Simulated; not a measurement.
Entries from a set of simulations; values are calculated unless marked as measured.

### Work function of Cd(0001): what the settings cost and change

The cell holds 7 atoms: 7 Cd. Its edges and angles: a = 2.980 Å, b = 2.980 Å, c = 34.861 Å, α = 90.0°, β = 90.0°, γ = 60.0°. Vacuum lies along c.

```xyz
7
Lattice="2.9800 0.0000 0.0000 1.4900 2.5808 0.0000 0.0000 0.0000 34.8608" Properties=species:S:1:pos:R:3
Cd    0.0000    0.0000    9.0000
Cd    2.9800    1.7205   11.8101
Cd    0.0000    0.0000   14.6203
Cd    2.9800    1.7205   17.4304
Cd    0.0000    0.0000   20.2406
Cd    2.9800    1.7205   23.0507
Cd    0.0000    0.0000   25.8608
```

```
method                       : plane-wave DFT, PBE, built-in PAW
program                      : unnamed code
settings of one run          : metal Cd, face 0001, setting cutoff 200 eV
cost                         : 13 runs, 9.7 min in all on 4 threads of Arm Neoverse N1, shared host (the runs of this entry)
notes                        : The program’s warnings: cutoff below recommended, vacuum density over bound and xc potential rough in thin density. Against the finest mesh, 24 points along a, the coarser ones are off by -0.73 (3), -0.00 (5) and +0.03 (11) eV. The program marks the value as in doubt in “cutoff 200 eV”. The ladder’s slabs use the tabulated experimental lattice constant (two decimals; a low-temperature value for the alkali metals).
work function, cutoff 200 eV : 4.430 eV
work function, cutoff 420 eV : 3.877 eV
work function, cutoff 600 eV : 3.877 eV
work function, mesh 3x3      : 3.129 eV
```

The run at the highest cutoff gives 3.88 eV, and the settings tried spread the value from 3.13 to 4.43 eV. Against 600 eV, a cutoff of 200 eV is off by +0.553 eV.

[Logs are printed without paths, hosts, clocks, repeated set-up lines and the standing remarks that a program may print on its own settings, such as how far it seeks lower states.]

[Hosts, paths, dates, database ids (printed as entryN), source tags and the programs' standing remarks are cut or masked in the printed files.]

[Maps of the electrostatic potential energy from the program leave out the sawtooth potential of an applied field or a dipole correction, so their vacuum need not be flat; planar profiles and work functions include it.]
